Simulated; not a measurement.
## Simulated STM of Pt(331)

What would an STM show on Pt(331) at several biases?

Calculated with an electronic-structure code; plane-wave DFT, r2SCAN, built-in PAW, in the first sound run; inputs show where later runs differ.

## (1) Set-up

The cell holds 11 atoms: 11 Pt. Cell: a = 2.772 Å, b = 6.198 Å, c = 25.993 Å, α = 90.0°, β = 90.0°, γ = 102.9°. Vacuum lies along c.

## (2) Relaxing the slab

The structure is relaxed first, because levels and dipoles at a surface follow the positions of the outer atoms.

input.yaml

```yaml
crystal:
  lattice:
    - [2.77185858, 0.0, 0.0]
    - [-1.38592929, 6.04112572, 0.0]
    - [0.0, 0.0, 25.9930967677]
  atoms:
    - { symbol: Pt, position: [0.05263158, 0.10526316, 0.327009901] }
    - { symbol: Pt, position: [0.73684211, 0.47368421, 0.3616079208] }
    - { symbol: Pt, position: [0.42105263, 0.84210526, 0.3962059406] }
    - { symbol: Pt, position: [0.10526316, 0.21052632, 0.4308039604] }
    - { symbol: Pt, position: [0.78947368, 0.57894737, 0.4654019802] }
    - { symbol: Pt, position: [0.47368421, 0.94736842, 0.5] }
    - { symbol: Pt, position: [0.15789474, 0.31578947, 0.5345980198] }
    - { symbol: Pt, position: [0.84210526, 0.68421053, 0.5691960396] }
    - { symbol: Pt, position: [0.52631579, 0.05263158, 0.6037940594] }
    - { symbol: Pt, position: [0.21052632, 0.42105263, 0.6383920792] }
    - { symbol: Pt, position: [0.89473684, 0.78947368, 0.672990099] }
kpoints:
  mp_grid: { grid: [10, 5, 1] }
hamiltonian:
  xc: r2scan
scf:
  occupations: { method: fermi_dirac, width: 0.1 }
  convergence: { dr2_threshold: 1.0e-08 }
efield:
  axis: 3
  dipole_correction: true
  ramp_position: 0.97
  ramp_width: 0.06
relax:
  f_tol: 0.015
  max_steps: 90
  constraints: [{ sites: [0, 1, 2] }]
output:
  write_potential: true
  write_density: true
  volumetric_format: npy
```

Command:

```sh
> dft run input.yaml --threads 4 --pin off --max-ram 12288MiB --backend cpu --events-out ev --progress --plain --runs-dir out
```

Numbers of over 12 decimals in the logs are rounded to 6 here.

Log:

```text
Warning: crystal.symmetry: narrowed to the stabiliser of the k-point mesh — unitary ops 2 → 1; excluded 1 operation that carries a point of the 10×5×1 mesh (shift [0, 0, 0]) off the mesh (the run samples exactly the mesh kpoints.mp_grid names, as under crystal.symmetry.detect: false, and its converged state has the mesh's symmetry, not the crystal's; ε∞, the Born charges and the force constants of a linear response (`dielectric:` by the response, `phonons.method: dfpt`) are averaged over those of the crystal's operations that the state keeps within a tolerance, where `mesh_tensors`, `unaveraged_element` or `gamma_mean_max_change_ev_ang2` stands beside them; [rest of the remark cut]
Engine: dft, aarch64-unknown-linux-gnu
Pseudopotentials: kind: paw
Pseudopotential: Pt, paw, valence charge 18, recommended cutoff 500 eV (meta_gga), Pt.paw
Functional definition: r2SCAN
  parameter k0 = 0.174
  parameter k1 = 0.065
  parameter a1 = 4.9479
  exchange = r2scan_x(k0 = k0, k1 = k1, a1 = a1)
  correlation = r2scan_c
Crystal: 11 atoms, lattice volume = 435.258 Å³
Basis set: ecut = 500 eV, 10993 PW (Γ), exchange–correlation on 96×192×768 points (64 copies of the dense FFT grid, shifted against one another)
Bands: 119, of which v1, the nominal top of the filled ones, is band 99 counted from 1 (98 counted from 0)
Symmetry: 1 space group operations
k-points: 26 of 50 (time reversal used)
Non-local potential: Pt, projectors of the file, l = 0: 3, l = 1: 2, l = 2: 2, l = 3: 1
PAW form: soft (Blöchl's): semilocal exchange-correlation on the pseudo side does not see the compensation charge
PAW frozen core: Pt, regenerated for the run's functional (the file was generated under x = pbe(κ = 0.804, μ = 0.219515), c = pbe(β = 0.066725))
PAW one-centre angular grid: Pt, 590 points (default); XC on 160 Gauss nodes
Initial density: superposition of atomic densities (neutral atoms: chi_scale 0, normalization atom), corrected by the library's trained network
Initial wavefunctions: pseudopotential atomic-orbital guess
Functional: x = r2scan, c = r2scan; τ floored in thin density (d = 2e-4 eV/Å³)
SCF iter   1: F=—  HF=-137900.621673 eV  |F-HF|=—  |Δ(HF+E_count)|=         —  Δρ=1.35e-2  dr2=3.65e0  dr2_τ=1.69e-1  ethr=1.77e-3  p=0.000 e·Å  D=9.87e-11 V/Å  ΔV_dip=-0.00 eV  dr2_dipole=1.84e-8  V_vac-E_F(+/−)=5.40/5.40 eV  ⟨swp⟩=7.7  Hψ=13229  notcnv=0  defer=114
efield: sawtooth ramp at fractional position 0.9700 (set: `efield.ramp_position`, or a place that a band, a saddle search or an elastic batch's reference lends), width 0.0600; the density the first Hamiltonian is built on has a dipole p = 0.000 e·Å; the dipole correction subtracts the counter field D = 9.87e-11 V/Å, which shifts the + side's vacuum level by -0.00 eV against the − side's; the planar-averaged density in the ramp window peaks in size at 4.1e-6 e/Å³
preconditioner: auto → LDOS  [metal: Δε(μ)=0.005 eV  Ē_g=7.668 eV  σ=0.100 eV  W_gap=0.01  n_scr=90 (ndim 8)  ℏωp=18.7 eV  f_vac=0.562  D(μ)=19.37/eV (n_scr^D=166)  β→1.0]
SCF iter   2: F=—  HF=-137900.651527 eV  |F-HF|=—  |Δ(HF+E_count)|=   2.99e-2  Δρ=8.48e-3  dr2=3.83e-1  dr2_τ=6.03e-2  ethr=1.77e-3  p=-0.000 e·Å  D=-1.99e-5 V/Å  ΔV_dip=0.00 eV  dr2_dipole=4.68e-7  V_vac-E_F(+/−)=5.37/5.37 eV  ⟨swp⟩=3.0  Hψ=5217  notcnv=0  defer=195
SCF iter   3: F=—  HF=-137900.602814 eV  |F-HF|=—  |Δ(HF+E_count)|=   4.87e-2  Δρ=2.94e-3  dr2=1.72e-1  dr2_τ=1.63e-2  ethr=1.94e-4  p=-0.000 e·Å  D=-6.00e-6 V/Å  ΔV_dip=0.00 eV  dr2_dipole=3.03e-7  V_vac-E_F(+/−)=5.39/5.39 eV  ⟨swp⟩=2.7  Hψ=6307  notcnv=0  defer=195
SCF iter   4: F=—  HF=-137900.589772 eV  |F-HF|=—  |Δ(HF+E_count)|=   1.30e-2  Δρ=8.59e-4  dr2=4.93e-3  dr2_τ=4.12e-4  ethr=8.66e-5  p=0.000 e·Å  D=7.36e-6 V/Å  ΔV_dip=-0.00 eV  dr2_dipole=1.36e-7  V_vac-E_F(+/−)=5.41/5.41 eV  ⟨swp⟩=2.5  Hψ=4808  notcnv=0  defer=189
SCF iter   5: F=—  HF=-137900.589496 eV  |F-HF|=—  |Δ(HF+E_count)|=   2.75e-4  Δρ=3.86e-4  dr2=1.17e-3  dr2_τ=4.66e-5  ethr=2.49e-6  p=-0.000 e·Å  D=-5.79e-6 V/Å  ΔV_dip=0.00 eV  dr2_dipole=1.21e-9  V_vac-E_F(+/−)=5.39/5.39 eV  ⟨swp⟩=2.7  Hψ=5105  notcnv=0  defer=188
SCF iter   6: F=—  HF=-137900.589577 eV  |F-HF|=—  |Δ(HF+E_count)|=   8.09e-5  Δρ=1.52e-4  dr2=2.37e-4  dr2_τ=8.74e-6  ethr=5.91e-7  p=-0.000 e·Å  D=-8.04e-8 V/Å  ΔV_dip=0.00 eV  dr2_dipole=1.01e-8  V_vac-E_F(+/−)=5.39/5.39 eV  ⟨swp⟩=2.0  Hψ=4370  notcnv=0  defer=188
SCF iter   7: F=—  HF=-137900.589585 eV  |F-HF|=—  |Δ(HF+E_count)|=   7.87e-6  Δρ=8.07e-5  dr2=7.02e-5  dr2_τ=1.13e-6  ethr=1.20e-7  p=-0.000 e·Å  D=-6.49e-7 V/Å  ΔV_dip=0.00 eV  dr2_dipole=2.04e-9  V_vac-E_F(+/−)=5.39/5.39 eV  ⟨swp⟩=2.2  Hψ=4303  notcnv=0  defer=188
SCF iter   8: F=—  HF=-137900.589587 eV  |F-HF|=—  |Δ(HF+E_count)|=   1.70e-6  Δρ=3.35e-5  dr2=1.20e-5  dr2_τ=2.51e-7  ethr=3.54e-8  p=-0.000 e·Å  D=-7.15e-7 V/Å  ΔV_dip=0.00 eV  dr2_dipole=1.21e-10  V_vac-E_F(+/−)=5.39/5.39 eV  ⟨swp⟩=1.6  Hψ=3265  notcnv=0  defer=188
SCF iter   9: F=—  HF=-137900.589671 eV  |F-HF|=—  |Δ(HF+E_count)|=   8.35e-5  Δρ=9.65e-6  dr2=6.90e-7  dr2_τ=2.41e-8  ethr=6.04e-9  p=0.000 e·Å  D=5.07e-7 V/Å  ΔV_dip=-0.00 eV  dr2_dipole=1.12e-10  V_vac-E_F(+/−)=5.39/5.39 eV  ⟨swp⟩=1.9  Hψ=3927  notcnv=0  defer=188
SCF iter  10: F=—  HF=-137900.589671 eV  |F-HF|=—  |Δ(HF+E_count)|=   1.82e-7  Δρ=4.41e-6  dr2=2.18e-7  dr2_τ=6.33e-9  ethr=3.49e-10  p=-0.000 e·Å  D=-8.32e-8 V/Å  ΔV_dip=0.00 eV  dr2_dipole=6.49e-11  V_vac-E_F(+/−)=5.39/5.39 eV  ⟨swp⟩=2.0  Hψ=4362  notcnv=0  defer=188
SCF iter  11: F=—  HF=-137900.589671 eV  |F-HF|=—  |Δ(HF+E_count)|=   5.62e-8  Δρ=2.05e-6  dr2=3.80e-8  dr2_τ=1.42e-9  ethr=1.10e-10  p=0.000 e·Å  D=7.95e-8 V/Å  ΔV_dip=-0.00 eV  dr2_dipole=1.23e-12  V_vac-E_F(+/−)=5.39/5.39 eV  ⟨swp⟩=2.1  Hψ=4321  notcnv=0  defer=188
SCF iter  12: F=-137900.589671 eV  HF=-137900.589671 eV  |F-HF|=7.57e-10  |Δ(HF+E_count)|=  3.78e-10  Δρ=8.00e-7  dr2=6.09e-9  dr2_τ=1.83e-10  ethr=5.05e-12  p=0.000 e·Å  D=7.95e-9 V/Å  ΔV_dip=-0.00 eV  dr2_dipole=1.94e-12  V_vac-E_F(+/−)=5.39/5.39 eV  ⟨swp⟩=10.0  Hψ=21583  notcnv=0
SCF 1 converged in 12 iterations: F = -137900.589671 eV  dr2 = 6.09e-9
  greatest PAW one-centre occupation: 1.000 electrons in one spin orbital (limit 2), on the Pt atom at site 6 (counted from 0), in its partial waves of l = 0
relax step   1: F+E_penalty+E_count = -137900.58967078 eV  Δ(F+E_penalty+E_count) = +0.000e0 eV  max|allowed force component| = 1.095e0 eV/Å  Δτ_max = 0.0000 Å  (12 SCF iters, accepted)
Initial density: handed on by an earlier stage of this run
Initial wavefunctions: those handed on with the density
[...]
iter 1 solved again at ethr=3.11e-12 eV; its pass at ethr=3.10e-3 eV (dr2=6.17e-9 eV) is discarded
SCF iter   1: F=—  HF=-137900.827955 eV  |F-HF|=—  |Δ(HF+E_count)|=         —  Δρ=1.05e-6  dr2=6.13e-9  dr2_τ=3.08e-10  ethr=3.11e-12  p=0.004 e·Å  D=1.64e-3 V/Å  ΔV_dip=-0.04 eV  dr2_dipole=5.80e-11  V_vac-E_F(+/−)=5.37/5.42 eV  ⟨swp⟩=2.0  Hψ=10906  notcnv=0
efield: sawtooth ramp at fractional position 0.9700 (kept from the solve that this one continues, or follows in the run), width 0.0600; the density the first Hamiltonian is built on has a dipole p = 0.004 e·Å; the dipole correction subtracts the counter field D = 1.64e-3 V/Å, which shifts the + side's vacuum level by -0.04 eV against the − side's; the planar-averaged density in the ramp window peaks in size at 2.9e-6 e/Å³
preconditioner: auto → LDOS  [metal: Δε(μ)=0.008 eV  Ē_g=7.641 eV  σ=0.100 eV  W_gap=0.02  n_scr=90 (ndim 8)  ℏωp=18.7 eV  f_vac=0.562  D(μ)=18.38/eV (n_scr^D=158)  β→1.0]
iter 2 met the thresholds in force, and the SCF goes on: an eigenvalue changes by 5.39 meV, over its tolerance of 3.16 meV (output.eigenvalues, Limitations)
SCF iter   2: F=-137900.827955 eV  HF=-137900.827955 eV  |F-HF|=9.02e-10  |Δ(HF+E_count)|=   2.10e-9  Δρ=5.17e-7  dr2=3.22e-9  dr2_τ=1.13e-10  ethr=3.10e-12  p=0.004 e·Å  D=1.64e-3 V/Å  ΔV_dip=-0.04 eV  dr2_dipole=5.06e-13  V_vac-E_F(+/−)=5.37/5.42 eV  ⟨swp⟩=9.0  Hψ=20189  notcnv=0
iter 3 met the thresholds in force, and the SCF goes on: an eigenvalue changes by 5.19 meV, over its tolerance of 3.16 meV (output.eigenvalues, Limitations)
SCF iter   3: F=-137900.827955 eV  HF=-137900.827955 eV  |F-HF|=2.04e-10  |Δ(HF+E_count)|=  1.46e-10  Δρ=3.42e-7  dr2=1.45e-9  dr2_τ=4.74e-11  ethr=1.63e-12  p=0.004 e·Å  D=1.64e-3 V/Å  ΔV_dip=-0.04 eV  dr2_dipole=1.77e-11  V_vac-E_F(+/−)=5.37/5.42 eV  ⟨swp⟩=7.0  Hψ=19386  notcnv=0
Mixer restart at iter 3: flushing history
SCF iter   4: F=-137900.827953 eV  HF=-137900.827955 eV  |F-HF|=2.39e-6  |Δ(HF+E_count)|=   2.17e-8  Δρ=4.76e-6  dr2=1.67e-6  dr2_τ=1.34e-8  ethr=1.00e-12  p=0.004 e·Å  D=1.65e-3 V/Å  ΔV_dip=-0.04 eV  dr2_dipole=7.38e-7  V_vac-E_F(+/−)=5.37/5.42 eV  ⟨swp⟩=3.4  Hψ=7026  notcnv=0  κ⁻¹=1.0e0(r=1)
SCF iter   5: F=-137900.827954 eV  HF=-137900.827955 eV  |F-HF|=1.22e-6  |Δ(HF+E_count)|=   7.89e-9  Δρ=3.62e-6  dr2=8.49e-7  dr2_τ=7.85e-9  ethr=1.00e-12  p=0.004 e·Å  D=1.64e-3 V/Å  ΔV_dip=-0.04 eV  dr2_dipole=3.76e-7  V_vac-E_F(+/−)=5.37/5.42 eV  ⟨swp⟩=2.0  Hψ=4382  notcnv=0  κ⁻¹=7.8e-3(r=2)
SCF iter   6: F=-137900.827955 eV  HF=-137900.827955 eV  |F-HF|=3.17e-8  |Δ(HF+E_count)|=   1.17e-8  Δρ=1.03e-6  dr2=3.25e-8  dr2_τ=6.26e-10  ethr=1.00e-12  p=0.004 e·Å  D=1.64e-3 V/Å  ΔV_dip=-0.04 eV  dr2_dipole=2.63e-10  V_vac-E_F(+/−)=5.37/5.42 eV  ⟨swp⟩=2.2  Hψ=5325  notcnv=0  κ⁻¹=9.5e-4(r=3)
SCF iter   7: F=-137900.827955 eV  HF=-137900.827955 eV  |F-HF|=4.48e-8  |Δ(HF+E_count)|=  1.75e-10  Δρ=1.10e-6  dr2=4.58e-8  dr2_τ=7.07e-10  ethr=1.00e-12  p=0.004 e·Å  D=1.64e-3 V/Å  ΔV_dip=-0.04 eV  dr2_dipole=3.86e-12  V_vac-E_F(+/−)=5.37/5.42 eV  ⟨swp⟩=2.0  Hψ=4243  notcnv=0  κ⁻¹=1.2e-4(r=4)
SCF iter   8: F=-137900.827955 eV  HF=-137900.827955 eV  |F-HF|=2.85e-9  |Δ(HF+E_count)|=  9.31e-10  Δρ=4.54e-7  dr2=2.72e-9  dr2_τ=1.26e-10  ethr=1.00e-12  p=0.004 e·Å  D=1.64e-3 V/Å  ΔV_dip=-0.04 eV  dr2_dipole=2.40e-12  V_vac-E_F(+/−)=5.37/5.42 eV  ⟨swp⟩=7.6  Hψ=19978  notcnv=0
SCF 5 converged in 8 iterations: F = -137900.827955 eV  dr2 = 2.72e-9
NSCF: frozen V_eff on 26 k-points
the band table was solved once a step of the walk had ended and its energy, with any forces and stress, was formed, with the checks that follow a solve (13420 applications of the Hamiltonian). They found nothing against the state; the energy, forces and stress were not computed again (output.eigenvalues in the input reference)
WARN: The output density's exchange-correlation potential varies sharply where the density is thin. Do not read a vacuum level from v_tot or v_xc, or from such a field of the output density. On a cell that repeats whose density bears no net charge and no dipole along the vacuum's axis use v_es (v_loc + v_h of the components); under efield.dipole_correction with no amplitude use v_es + v_field, which holds any externa [...]
SCF converged after 8 iterations
an eigenvalue changed by more than its tolerance at an iteration that met the thresholds in force, so the SCF went on 2 times, its first undamped step at iteration 3: the last check found none over its tolerance
Free energy (F): -137900.827955 eV
Harris-Foulkes:  -137900.827955 eV  (|F-HF|=2.85e-9)
Internal energy: -137900.242099 eV  (E = F + TS)
E sigma→0 (E₀):  -137900.535027 eV
Entropy (-TS):   -0.585856 eV (-53.260 meV/atom)
Fermi energy:    5.423051 eV
Dipole field:    D = 0.001645 V/Å  (p = 0.003956 e·Å, saw-weighted, corrected)
Work function:   Φ+ = 5.3742 eV   Φ− = 5.4170 eV
Levels:          The Fermi level and band energies are counted from a zero that moves with the ramp; work functions are not
--- Per-component energies (eV) ---
  E_band       = -5060.073237
  E_kinetic    = 7009.307125
  E_local      = -364675.669857  (includes V_loc(G=0)·N_el)
  E_nonlocal   = 2226.290249
  E_hartree    = 178561.759820
  E_xc         = -2744.390494
  E_vxc        = -3703.939531  (∫ρ·V_xc dr)
  E_paw        = -104280.230443  (= ΣΔE_a)
  E_vpaw       = -3277.309113  (= ΣTr[D̂ρ^β])
  E_aug_tail   = 0.001647  (compensation charges beyond the density's cutoff)
  E_vtau       = 237.739140  (kinetic-family band-sum trace: ∫τ·v_τ [+ j·A + Jᵃ·Aᵃ] dr)
  E_efield     = 0.000003  (sawtooth field / dipole correction)
  E_vefield    = -0.015258  (∫n·V_field dr)
  E_ewald      = 146005.236290
  E_core_change = -2.546439  (= ΣΔE_core)
  E_smearing   = -0.585856  (= −TS)
  E_closure    = 0.000000  (closes the sum)
  Σ components = -137900.827955   (vs F -137900.827955, Δ=0.00e0)
--- Forces (eV/Å), atoms counted from 1 ---
  atom   1  Pt    -0.00382223     0.45750217     0.98047867
  atom   2  Pt     0.00028111    -0.02288225    -0.04577618
  atom   3  Pt     0.00319327    -0.44072078    -0.93312301
  atom   4  Pt    -0.00000571     0.00029203     0.00956104
  atom   5  Pt    -0.00004434     0.00288307    -0.00356621
  atom   6  Pt     0.00052640     0.00269024    -0.00793772
  atom   7  Pt    -0.00042425     0.00497312    -0.00463231
  atom   8  Pt     0.00032356     0.00395185    -0.00113233
  atom   9  Pt     0.00023554    -0.01229489    -0.00111867
  atom  10  Pt    -0.00008806     0.00956239     0.01264947
  atom  11  Pt    -0.00017529    -0.00595870    -0.00541006
  max |Σ_I F_I| component: 7.31e-6 eV/Å
--- Band table (eV; the first three rows and the last of 26) ---
  k-point 0: bands = [... 95 lower, 4.8378, 4.9942, 5.2184, 5.2712, 5.3631, 5.4846, 5.5058, 5.5148, ... 16 higher]
  k-point 1: bands = [... 95 lower, 4.7526, 4.8940, 4.8948, 5.1787, 5.3021, 5.3547, 5.4626, 5.5544, ... 16 higher]
  k-point 2: bands = [... 95 lower, 4.8030, 4.9051, 5.0482, 5.0718, 5.2081, 5.2450, 5.4024, 5.5187, ... 16 higher]
  k-point 25: bands = [... 95 lower, 5.6543, 5.7033, 5.7894, 5.8457, 6.7333, 7.4334, 7.5840, 7.8866, ... 16 higher]
--- Relaxed structure (4 steps of the walk, 4 accepted, 0 SCFs on fresh bases) ---
  F+E_penalty+E_count = -137900.82795498 eV   max|allowed force component| = 1.263e-2 eV/Å
  atoms:
    - { symbol: Pt, position: [0.052632, 0.105263, 0.327010] }
    - { symbol: Pt, position: [0.736842, 0.473684, 0.361608] }
    - { symbol: Pt, position: [0.42105263, 0.84210526, 0.396206] }
    - { symbol: Pt, position: [0.104803, 0.209151, 0.432746] }
    - { symbol: Pt, position: [0.791819, 0.584113, 0.467223] }
    - { symbol: Pt, position: [0.478065, 0.956588, 0.502250] }
    - { symbol: Pt, position: [0.158861, 0.317407, 0.537886] }
    - { symbol: Pt, position: [0.847078, 0.694630, 0.568985] }
    - { symbol: Pt, position: [0.533285, 0.067436, 0.612335] }
    - { symbol: Pt, position: [0.209193, 0.418718, 0.643553] }
    - { symbol: Pt, position: [0.887558, 0.775140, 0.670032] }
```

It took 8.9 min on 4 threads of Arm Neoverse V1, shared host; peak memory 3.2 GiB; 35 min of CPU time.

Relaxation path:

```
step  energy less that of the first step (eV)  largest force component (eV/Å)
   1                                   0.0000                          1.0951
   2                                  -0.2180                          0.4492
   3                                  -0.2369                          0.0975
   4                                  -0.2383                          0.0126
```

The atoms that moved most (Å):

```
atom      dx      dy      dz  length
 Pt9  -0.001   0.089   0.222   0.239
Pt10   0.000  -0.014   0.134   0.135
Pt11   0.000  -0.087  -0.077   0.116
 Pt7   0.000   0.010   0.085   0.086
 Pt6  -0.001   0.056   0.058   0.081
 Pt8  -0.001   0.063  -0.005   0.063
 Pt5  -0.001   0.031   0.047   0.057
 Pt4   0.001  -0.008   0.050   0.051
```

This step gave:

* energy at zero smearing: -137900.5350 eV
* work function, upper face: 5.374 eV
* work function, lower face: 5.417 eV
* dipole along the normal: 0.003956 e·Å
* step between the vacuum levels: -0.04275 eV

The relaxation took 4 steps and lowered the energy by 0.24 eV; the largest force on the free atoms ends at 0.013 eV/Å.

The work function of the upper face is 5.37 eV.

[end of part 1 of 4]

[Logs are printed without paths, hosts, clocks, repeated set-up lines and the standing remarks that a program may print on its own settings, such as how far it seeks lower states.]

[Hosts, paths, dates, database ids (printed as entryN), source tags and the programs' standing remarks are cut or masked in the printed files.]
